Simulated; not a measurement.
# I(V) of Fe(100) / 3 layers LiH / Fe(100), part 3 of 3

How does Fe(100) / 3 layers LiH / Fe(100) conduct as the bias rises, and where does the voltage fall?

unnamed code; plane-wave DFT, PBE+D3(BJ), PAW files, collinear spin; relaxation of a short slab with its lowest layers held; PAW set soft_1 (the session's first sound run).

So far. Step 2 (Relaxing the junction's middle): The largest force component on a free atom ends at 0.023 eV/Å, under the tolerance of 0.03, after 35 steps. Step 3 (Under bias): The biased cycles converged, and the potential of a lead differs from one period to the next by at most 45 meV, within some hundredths of an eV as wanted.

**5. The sweep with antiparallel moments**

The upper electrode's moments are turned round and all else is kept, so that majority electrons of one side must enter minority states of the other.

n

This step: plane-wave DFT, PBE, PAW files, collinear spin; density and current solved under bias between two reservoirs (Landauer), middle relaxed in a short slab, bulk layers laid on; PAW set soft_1.

Contents of input.yaml:

```yaml
crystal:
  lattice:
    - [2.8665, 0.0, 0.0]
    - [0.0, 2.8665, 0.0]
    - [0.0, 0.0, 62.1308232365]
  atoms:
    - { symbol: Fe, position: [0.5, 0.5, 0.1126654957], spin: 3.0 }
    - { symbol: Fe, position: [0.0, 0.0, 0.135733756], spin: 3.0 }
    - { symbol: Fe, position: [0.5, 0.5, 0.1588020162], spin: 3.0 }
    - { symbol: Fe, position: [0.0, 0.0, 0.1818702765], spin: 3.0 }
    - { symbol: Fe, position: [0.5, 0.5, 0.2049385367], spin: 3.0 }
    - { symbol: Fe, position: [0.0, 0.0, 0.228006797], spin: 3.0 }
    - { symbol: Fe, position: [0.5, 0.5, 0.2510750572], spin: 3.0 }
    - { symbol: Fe, position: [0.0, 0.0, 0.2741433175], spin: 3.0 }
    - { symbol: Fe, position: [0.5, 0.5, 0.2972115777], spin: 3.0 }
    - { symbol: Fe, position: [0.0, 0.0, 0.320279838], spin: 3.0 }
    - { symbol: Fe, position: [0.5, 0.5, 0.3433480982], spin: 3.0 }
    - { symbol: Fe, position: [0.0, 0.0, 0.3664163585], spin: 3.0 }
    - { symbol: Fe, position: [0.5, 0.5, 0.3894846187], spin: 3.0 }
    - { symbol: Fe, position: [0.0, 0.0, 0.412552879], spin: 3.0 }
    - { symbol: Fe, position: [0.5, 0.5, 0.4366766095], spin: 3.0 }
    - { symbol: Fe, position: [0.0, 0.0, 0.4556735428], spin: 3.0 }
    - { symbol: H, position: [0.0, 0.0, 0.4817410929] }
    - { symbol: Li, position: [0.5, 0.5, 0.481331166] }
    - { symbol: H, position: [0.5, 0.5, 0.5120428579] }
    - { symbol: Li, position: [0.0, 0.0, 0.5120406194] }
    - { symbol: H, position: [0.0, 0.0, 0.5423386471] }
    - { symbol: Li, position: [0.5, 0.5, 0.5427609643] }
    - { symbol: Fe, position: [0.0, 0.0, 0.56840238], spin: -3.0 }
    - { symbol: Fe, position: [0.5, 0.5, 0.587447121], spin: -3.0 }
    - { symbol: Fe, position: [0.0, 0.0, 0.6105153813], spin: -3.0 }
    - { symbol: Fe, position: [0.5, 0.5, 0.6335836415], spin: -3.0 }
    - { symbol: Fe, position: [0.0, 0.0, 0.6566519018], spin: -3.0 }
    - { symbol: Fe, position: [0.5, 0.5, 0.679720162], spin: -3.0 }
    - { symbol: Fe, position: [0.0, 0.0, 0.7027884223], spin: -3.0 }
    - { symbol: Fe, position: [0.5, 0.5, 0.7258566825], spin: -3.0 }
    - { symbol: Fe, position: [0.0, 0.0, 0.7489249428], spin: -3.0 }
    - { symbol: Fe, position: [0.5, 0.5, 0.771993203], spin: -3.0 }
    - { symbol: Fe, position: [0.0, 0.0, 0.7950614633], spin: -3.0 }
    - { symbol: Fe, position: [0.5, 0.5, 0.8181297235], spin: -3.0 }
    - { symbol: Fe, position: [0.0, 0.0, 0.8411979838], spin: -3.0 }
    - { symbol: Fe, position: [0.5, 0.5, 0.864266244], spin: -3.0 }
    - { symbol: Fe, position: [0.0, 0.0, 0.8873345043], spin: -3.0 }
magnetization:
  spin_polarized: true
kpoints:
  mp_grid: { grid: [7, 7, 1] }
hamiltonian:
  xc: pbe
  pseudopotentials: { kind: paw, paw: { folder: soft_1 } }
scf:
  occupations: { method: fermi_dirac, width: 0.1 }
  max_iter: 80
output:
  current_voltage:
    leads: [[5, 7], [30, 32]]
    bias: [0.25, 0.5, 1.0]
    kmesh: [18, 18]
    de: 0.036
    electrode_ends: [15, 22]
  write_potential: true
  write_density: true
  volumetric_format: npy
```

Command:

```
> dft run input.yaml --threads 4 --pin off --max-ram 15360MiB --backend cpu --events-out ev --progress --plain --runs-dir out
```

Numbers of over 12 decimals in the logs are rounded to 6 here.

The log of the run:

```text
[...]
Crystal: 37 atoms, lattice volume = 510.518 Å³
Basis set: ecut = 420 eV, 9971 PW (Γ)
Bands: 361, of which v1, the nominal top of the filled ones, is band 254 counted from 1 (253 counted from 0)
Symmetry: 8 space group operations
[...]
k-points: 10 of 49
[...]
Starting moments: Σ|m| = 93 μB on 31 of 37 sites
[...]
SCF iter   1: F=—  HF=-139558.399442 eV  |F-HF|=—  |Δ(HF+E_count)|=         —  Δρ=8.12e-2 (↑8.12e-2 ↓8.01e-2)  dr2=2.99e2  dr2_m=1.92e1  M=2.256 μB ∫|m|=69.075 μB  β_m=0.30  ethr=3.10e-3  ⟨swp⟩=6.2  Hψ=29495  notcnv=0  defer=707
[...]
SCF iter  18: F=-139555.534484 eV  HF=-139555.534485 eV  |F-HF|=9.41e-8  |Δ(HF+E_count)|=   4.07e-9  Δρ=2.02e-6 (↑2.02e-6 ↓1.90e-6)  dr2=9.19e-8  dr2_m=2.63e-9  M=2.281 μB ∫|m|=71.591 μB  ethr=3.24e-12  ⟨swp⟩=12.4  Hψ=45233  notcnv=0
SCF 1 converged in 18 iterations: F = -139555.534484 eV  dr2 = 9.19e-8
[...]
bias +0 V, iteration  1: dr2 2.79e-1 eV, mean Fermi level 12.1656 eV
bias +0 V, iteration  2: dr2 1.39e-1 eV, mean Fermi level 12.1683 eV
bias +0 V, iteration  3: dr2 2.97e-3 eV, mean Fermi level 12.1643 eV
bias +0 V, iteration  4: dr2 5.43e-4 eV, mean Fermi level 12.1688 eV
bias +0 V, iteration  5: dr2 7.90e-4 eV, mean Fermi level 12.1677 eV
bias +0 V, iteration  6: dr2 6.28e-4 eV, mean Fermi level 12.1685 eV
bias +0 V, iteration  7: dr2 3.17e-4 eV, mean Fermi level 12.1675 eV
bias +0 V, iteration  8: dr2 4.67e-5 eV, mean Fermi level 12.1687 eV
bias +0 V, iteration  9: dr2 1.50e-4 eV, mean Fermi level 12.1685 eV
bias +0 V, iteration 10: dr2 6.91e-5 eV, mean Fermi level 12.1685 eV
bias +0 V, iteration 11: dr2 1.09e-4 eV, mean Fermi level 12.1685 eV
bias +0 V, iteration 12: dr2 1.33e-5 eV, mean Fermi level 12.1686 eV
bias +0 V, iteration 13: dr2 8.15e-7 eV, mean Fermi level 12.1684 eV
bias +0 V, iteration 14: dr2 1.83e-7 eV, mean Fermi level 12.1685 eV
bias +0 V, iteration 15: dr2 5.67e-7 eV, mean Fermi level 12.1685 eV
bias +0 V, iteration 16: dr2 7.94e-7 eV, mean Fermi level 12.1685 eV
bias +0 V, iteration 17: dr2 3.28e-7 eV, mean Fermi level 12.1685 eV
bias +0 V, iteration 18: dr2 2.53e-8 eV, mean Fermi level 12.1685 eV
bias +0.25 V, iteration  1: dr2 3.27e2 eV, mean Fermi level 12.1737 eV
bias +0.25 V, iteration  2: dr2 1.19e2 eV, mean Fermi level 12.1665 eV
bias +0.25 V, iteration  3: dr2 4.94e0 eV, mean Fermi level 12.1638 eV
bias +0.25 V, iteration  4: dr2 2.71e-1 eV, mean Fermi level 12.1721 eV
bias +0.25 V, iteration  5: dr2 1.68e-1 eV, mean Fermi level 12.1613 eV
bias +0.25 V, iteration  6: dr2 1.03e-1 eV, mean Fermi level 12.1675 eV
bias +0.25 V, iteration  7: dr2 3.48e-1 eV, mean Fermi level 12.1600 eV
bias +0.25 V, iteration  8: dr2 2.33e-2 eV, mean Fermi level 12.1680 eV
bias +0.25 V, iteration  9: dr2 2.04e-2 eV, mean Fermi level 12.1663 eV
bias +0.25 V, iteration 10: dr2 1.61e-2 eV, mean Fermi level 12.1660 eV
bias +0.25 V, iteration 11: dr2 1.73e-2 eV, mean Fermi level 12.1662 eV
bias +0.25 V, iteration 12: dr2 1.29e-3 eV, mean Fermi level 12.1659 eV
bias +0.25 V, iteration 13: dr2 2.11e-4 eV, mean Fermi level 12.1654 eV
bias +0.25 V, iteration 14: dr2 4.16e-3 eV, mean Fermi level 12.1661 eV
bias +0.25 V, iteration 15: dr2 2.57e-4 eV, mean Fermi level 12.1655 eV
bias +0.25 V, iteration 16: dr2 9.55e-5 eV, mean Fermi level 12.1657 eV
bias +0.25 V, iteration 17: dr2 8.51e-5 eV, mean Fermi level 12.1657 eV
bias +0.25 V, iteration 18: dr2 1.59e-4 eV, mean Fermi level 12.1656 eV
bias +0.25 V, iteration 19: dr2 1.23e-5 eV, mean Fermi level 12.1655 eV
bias +0.25 V, iteration 20: dr2 3.15e-5 eV, mean Fermi level 12.1657 eV
bias +0.25 V, iteration 21: dr2 2.23e-6 eV, mean Fermi level 12.1656 eV
bias +0.25 V, iteration 22: dr2 1.82e-6 eV, mean Fermi level 12.1656 eV
[...]
bias +1 V, iteration  6: dr2 4.92e-4 eV, mean Fermi level 12.1538 eV
bias +1 V, iteration  7: dr2 2.00e-4 eV, mean Fermi level 12.1540 eV
bias +1 V, iteration  8: dr2 7.80e-5 eV, mean Fermi level 12.1536 eV
bias +1 V, iteration  9: dr2 2.69e-5 eV, mean Fermi level 12.1537 eV
bias +1 V, iteration 10: dr2 1.67e-5 eV, mean Fermi level 12.1536 eV
bias +1 V, iteration 11: dr2 1.10e-5 eV, mean Fermi level 12.1537 eV
bias +1 V, iteration 12: dr2 9.68e-6 eV, mean Fermi level 12.1536 eV
bias +1 V, iteration 13: dr2 4.42e-6 eV, mean Fermi level 12.1537 eV
bias +1 V, iteration 14: dr2 2.16e-6 eV, mean Fermi level 12.1537 eV
bias +1 V, iteration 15: dr2 4.98e-7 eV, mean Fermi level 12.1537 eV
bias +1 V, iteration 16: dr2 2.42e-7 eV, mean Fermi level 12.1537 eV
bias +1 V, iteration 17: dr2 6.71e-8 eV, mean Fermi level 12.1536 eV
transmission: 418 of 4180 steps passed
transmission: 836 of 4180 steps passed
[...]
transmission: 4510 of 4510 steps passed
[...]
SCF converged after 18 iterations
Magnetization: 2.2811 μB (255.1405 up, 252.8595 down)
Absolute magnetization: 71.6318 μB (∫|ρ↑−ρ↓|, with the PAW one-centre terms)
[...]
Per-site moments (μB) at R_I (Å): [(2.983174, 1.024016), (2.415763, 1.024015), (2.412371, 1.024015), (2.294087, 1.024015), (2.295098, 1.024015), (2.276935, 1.024015), (2.275604, 1.024015), (2.273930, 1.024015), (2.273148, 1.024015), (2.280788, 1.024015), (2.263478, 1.024015), (2.303580, 1.024015), (2.323162, 1.024015), (2.412403, 1.024016), (2.050287, 0.967531), (0.431369, 0.668084), (-0.00612858, 0.668084), (-0.0057 [...]
Free energy (F): -139555.534484 eV
[...]
Internal energy: -139554.468117 eV  (E = F + TS)
E sigma→0 (E₀):  -139555.001301 eV
Entropy (-TS):   -1.066367 eV (-28.821 meV/atom)
Fermi energy:    12.161665 eV
[...]
--- Band table (eV; the first three rows and the last of 20) ---
  k-point 0 ↑: bands = [... 250 lower, 12.0238, 12.0317, 12.0554, 12.0554, 12.1264, 12.1835, 12.1913, 12.1913, ... 103 higher]
  k-point 1 ↑: bands = [... 250 lower, 12.0050, 12.0412, 12.0860, 12.1031, 12.1298, 12.1426, 12.1625, 12.2056, ... 103 higher]
  k-point 2 ↑: bands = [... 250 lower, 12.0305, 12.0367, 12.0379, 12.0565, 12.1939, 12.2324, 12.2337, 12.2952, ... 103 higher]
  k-point 9 ↓: bands = [... 250 lower, 12.1426, 12.2358, 12.2640, 12.8166, 13.1583, 13.3147, 13.3334, 13.3402, ... 103 higher]
--- Current–voltage curve ---
[...]
electrodes : end at 28.31 and 35.32 Å
  density    : 383 bands, filled at a thermal energy of 1.000e-1 eV; current at 300 K
[...]
At 0 V the conductance is 3.1159e-7 S, 3.7921e12 S/m².
```

It took 78 min on 4 threads of Arm Neoverse V2, shared host; peak memory 6.1 GiB.

Numbers from this step:

* free energy: -139555.5345 eV
* energy at zero smearing: -139555.0013 eV
* magnetization: 2.281 μB
* absolute magnetization: 71.63 μB
* conductance at 0 V: 3.79e12 S/m²
* conductance at 0 V per cell: 0.004021 G₀
* current at 0.25 V: 9.36e-8 A
* voltage drop at 0.25 V: 0.2493 V
* current at 0.5 V: 2.07e-7 A
* voltage drop at 0.5 V: 0.4984 V
* current at 1 V: 8.29e-7 A
* voltage drop at 1 V: 0.9934 V
* I/V at the lowest positive bias, per cell: 0.004832 G₀

Cell area 8.217 Å². The current through one cell by bias:

| bias (V) | I (μA) | current ampere up (μA) | current_ampere down (μA) |
| --- | --- | --- | --- |
| 0.000 | 0 | 0 | 0 |
| 0.250 | 0.0936 | 0.0471 | 0.0465 |
| 0.500 | 0.207 | 0.0982 | 0.108 |
| 1.000 | 0.829 | 0.275 | 0.554 |

Curves for up to five of the biases; the window between the two Fermi levels is ±V/2. Table of transmission per spin, zone mean, spin up by energy, zero at the mean Fermi level; read off at these points:

| energy (eV) | 0 V | 0.25 V | 0.5 V | 1 V |
| --- | --- | --- | --- | --- |
| -0.792 | - | - | - | 0.00144 |
| -0.684 | - | - | - | 0.00122 |
| -0.576 | - | - | - | 8.3e-4 |
| -0.468 | - | - | 0.00463 | 0.00130 |
| -0.324 | - | 0.00451 | 0.00301 | 0.00387 |
| -0.216 | 0.00264 | 0.00319 | 0.00414 | 0.00461 |
| -0.108 | 0.00250 | 0.00362 | 0.00733 | 0.00205 |
| 0.000 | 0.00384 | 0.00400 | 0.00469 | 0.00350 |
| 0.108 | 0.00674 | 0.00519 | 0.00282 | 0.00564 |
| 0.144 | 0.00804 | 0.00589 | 0.00328 | 0.00373 |
| 0.216 | 0.00576 | 0.00621 | 0.00471 | 0.00527 |
| 0.324 | - | 0.00459 | 0.00514 | 0.00907 |
| 0.468 | - | - | 0.00871 | 0.0262 |
| 0.576 | - | - | - | 0.0548 |
| 0.684 | - | - | - | 0.102 |
| 0.792 | - | - | - | 0.122 |

Curves for up to five of the biases; the window between the two Fermi levels is ±V/2. Table of transmission per spin, zone mean, spin down by energy, zero at the mean Fermi level; read off at these points:

| energy (eV) | 0 V | 0.25 V | 0.5 V | 1 V |
| --- | --- | --- | --- | --- |
| -0.792 | - | - | - | 0.00177 |
| -0.720 | - | - | - | 0.00499 |
| -0.648 | - | - | - | 0.00784 |
| -0.612 | - | - | - | 0.00422 |
| -0.540 | - | - | 0.00783 | 0.00732 |
| -0.468 | - | - | 0.0101 | 0.0113 |
| -0.396 | - | 0.00376 | 0.00936 | 0.00860 |
| -0.360 | - | 0.00336 | 0.00697 | 0.00910 |
| -0.288 | 0.00379 | 0.00271 | 0.00786 | 0.0115 |
| -0.216 | 0.00253 | 0.00340 | 0.00456 | 0.0111 |
| -0.144 | 0.00221 | 0.00456 | 0.00462 | 0.0191 |
| -0.108 | 0.00252 | 0.00538 | 0.00483 | 0.0140 |
| -0.036 | 0.00400 | 0.00518 | 0.00488 | 0.0364 |
| 0.000 | 0.00357 | 0.00451 | 0.00397 | 0.0199 |
| 0.036 | 0.00435 | 0.00422 | 0.00384 | 0.0194 |
| 0.108 | 0.00587 | 0.00345 | 0.00335 | 0.0129 |
| 0.144 | 0.00749 | 0.00415 | 0.00427 | 0.0146 |
| 0.216 | 0.00532 | 0.00221 | 0.00786 | 0.0162 |
| 0.288 | 0.00449 | 0.0101 | 0.0142 | 0.0202 |
| 0.360 | - | 0.0376 | 0.0143 | 0.00809 |
| 0.396 | - | 0.0229 | 0.0164 | 0.00705 |
| 0.468 | - | - | 0.0201 | 0.00617 |
| 0.540 | - | - | 0.0158 | 0.0190 |
| 0.612 | - | - | - | 0.0224 |
| 0.648 | - | - | - | 0.0251 |
| 0.720 | - | - | - | 0.0177 |
| 0.792 | - | - | - | 0.0194 |

Table of open channels of the leads at 0 V, zone mean by energy, zero at the Fermi level:

| energy (eV) | channels left up | channels_left down | channels right up | channels_right down |
| --- | --- | --- | --- | --- |
| -0.288 | 2.19 | 1.19 | 1.18 | 2.17 |
| -0.252 | 2.20 | 1.13 | 1.12 | 2.10 |
| -0.216 | 2.17 | 1.10 | 1.10 | 2.17 |
| -0.180 | 2.20 | 1.03 | 1.03 | 2.15 |
| -0.144 | 2.18 | 1.03 | 1.03 | 2.18 |
| -0.108 | 2.10 | 0.994 | 0.994 | 2.10 |
| -0.072 | 2.07 | 0.969 | 0.969 | 2.07 |
| -0.036 | 2.04 | 0.858 | 0.858 | 2.06 |
| 0.000 | 1.93 | 0.883 | 0.883 | 1.88 |
| 0.036 | 1.91 | 0.870 | 0.870 | 1.86 |
| 0.072 | 1.76 | 0.815 | 0.815 | 1.76 |
| 0.108 | 1.54 | 0.796 | 0.796 | 1.54 |
| 0.144 | 1.45 | 0.846 | 0.846 | 1.44 |
| 0.180 | 1.23 | 0.883 | 0.883 | 1.24 |
| 0.216 | 1.21 | 0.907 | 0.907 | 1.21 |
| 0.252 | 1.16 | 0.858 | 0.858 | 1.13 |
| 0.288 | 1.10 | 0.895 | 0.895 | 1.10 |

Hartree potential energy less that at 0 V, planar mean against z:

| z (Å) | 0.25 V (eV) | 0.5 V (eV) | 1 V (eV) |
| --- | --- | --- | --- |
| 0 | -0.00405 | -0.0073 | -0.0144 |
| 2 | 0.0439 | 0.0884 | 0.176 |
| 4 | 0.0912 | 0.183 | 0.364 |
| 6 | 0.123 | 0.246 | 0.489 |
| 8 | 0.122 | 0.244 | 0.485 |
| 10 | 0.122 | 0.244 | 0.485 |
| 12 | 0.122 | 0.244 | 0.485 |
| 14 | 0.122 | 0.244 | 0.484 |
| 16 | 0.122 | 0.243 | 0.482 |
| 18 | 0.121 | 0.242 | 0.481 |
| 20 | 0.122 | 0.243 | 0.481 |
| 22 | 0.122 | 0.243 | 0.482 |
| 24 | 0.122 | 0.243 | 0.480 |
| 26 | 0.122 | 0.243 | 0.480 |
| 28 | 0.122 | 0.243 | 0.484 |
| 30 | 0.0939 | 0.189 | 0.382 |
| 32 | -0.00726 | -0.0117 | 0.00388 |
| 34 | -0.106 | -0.212 | -0.412 |
| 36 | -0.128 | -0.255 | -0.502 |
| 38 | -0.128 | -0.256 | -0.511 |
| 40 | -0.127 | -0.255 | -0.511 |
| 42 | -0.128 | -0.256 | -0.513 |
| 44 | -0.128 | -0.256 | -0.512 |
| 46 | -0.128 | -0.256 | -0.512 |
| 48 | -0.128 | -0.256 | -0.513 |
| 50 | -0.128 | -0.256 | -0.514 |
| 52 | -0.128 | -0.256 | -0.514 |
| 54 | -0.128 | -0.256 | -0.515 |
| 56 | -0.129 | -0.259 | -0.519 |
| 58 | -0.102 | -0.202 | -0.405 |
| 60 | -0.0549 | -0.109 | -0.217 |

The conductance at 0 V is 3.8e12 S/m², 0.25 times the 1.5e13 S/m² of the last finished run.

**6. Differences of the sweep**

This step: plane-wave DFT, PBE, PAW files, collinear spin; density and current solved under bias between two reservoirs (Landauer), differences of the sweep; PAW set soft_1.

dI/dV by differences against bias:

| bias (V) | dI/dV by differences (G0 a cell) |
| --- | --- |
| 0.125 | 0.00483 |
| 0.375 | 0.00583 |
| 0.750 | 0.0161 |

**7. Magnetoresistance at zero bias**

i

This step: plane-wave DFT, PBE, PAW files, collinear spin; density and current solved under bias between two reservoirs (Landauer), middle relaxed in a short slab, bulk layers laid on; (parallel - antiparallel) / antiparallel; PAW set soft_1.

Numbers from this step:

```
parallel                 : 1.54e13
antiparallel             : 3.79e12
tunnel magnetoresistance : 307.4 %
```

The parallel state passes 4.07 times what the antiparallel one does.

**8. Magnetoresistance at 0.5 V**

This step gave:

```yaml
parallel: 5.29e-7
antiparallel: 2.07e-7
tunnel_magnetoresistance: 156.4 %
```

The parallel state passes 2.56 times what the antiparallel one does.

**9. Magnetoresistance at 1 V**

Numbers from this step:

```
parallel                 : 1.14e-6
antiparallel             : 8.29e-7
tunnel magnetoresistance : 37.40 %
```

The parallel state passes 1.37 times what the antiparallel one does.

**10. Outcome**

| Quantity | Value |
| --- | --- |
| conductance at 0 V, parallel moments | 1.5e13 S/m² |
| current density at 0.25 V, parallel moments | 3.28e12 A/m² |
| current density at 0.5 V, parallel moments | 6.44e12 A/m² |
| current density at 1 V, parallel moments | 1.39e13 A/m² |
| voltage drop at 1 V, parallel moments | 0.994 V |
| tunnel magnetoresistance (at zero bias) | 307 % |
| tunnel magnetoresistance (of the current at 0.5 V) | 156 % |
| tunnel magnetoresistance (of the current at 1 V) | 37.4 % |

What this shows: With parallel moments the junction passes 1.4e13 A/m² at 1 V and has a conductance of 1.5e13 S/m² at 0 V; the magnetoresistance at zero bias is 307 %. With 0.016 G0 per surface cell the junction is in the tunnelling regime. 99.4 % of the bias falls between the cuts in the two leads at 1 V, the rest at the reservoirs. I/V changes by a factor of 1.1 from 0.25 to 1 V: the curve is close to ohmic. On every other k-point the current of the parallel run differs by up to 34 % (at 0.25 V), so the mesh isn't converged. On every other k-point the current of the antiparallel run differs by up to 14 % (at 1 V), so the mesh isn't converged. The magnetoresistance goes from 307 % at zero bias to 37 % at the largest bias. Spin flips, magnons and disorder, which lower it in experiments, are absent. A semilocal functional makes the barrier's gap too small, which is expected to leave the current too high. One magnetic start was tried for each arrangement, and the two spins conduct in parallel without mixing. The LiH is strained by -0.71 % in plane.

[Logs are printed without paths, hosts, clocks, repeated set-up lines and the standing remarks that a program may print on its own settings, such as how far it seeks lower states.]

[Hosts, paths, dates, database ids (printed as entryN), source tags and the programs' standing remarks are cut or masked in the printed files.]
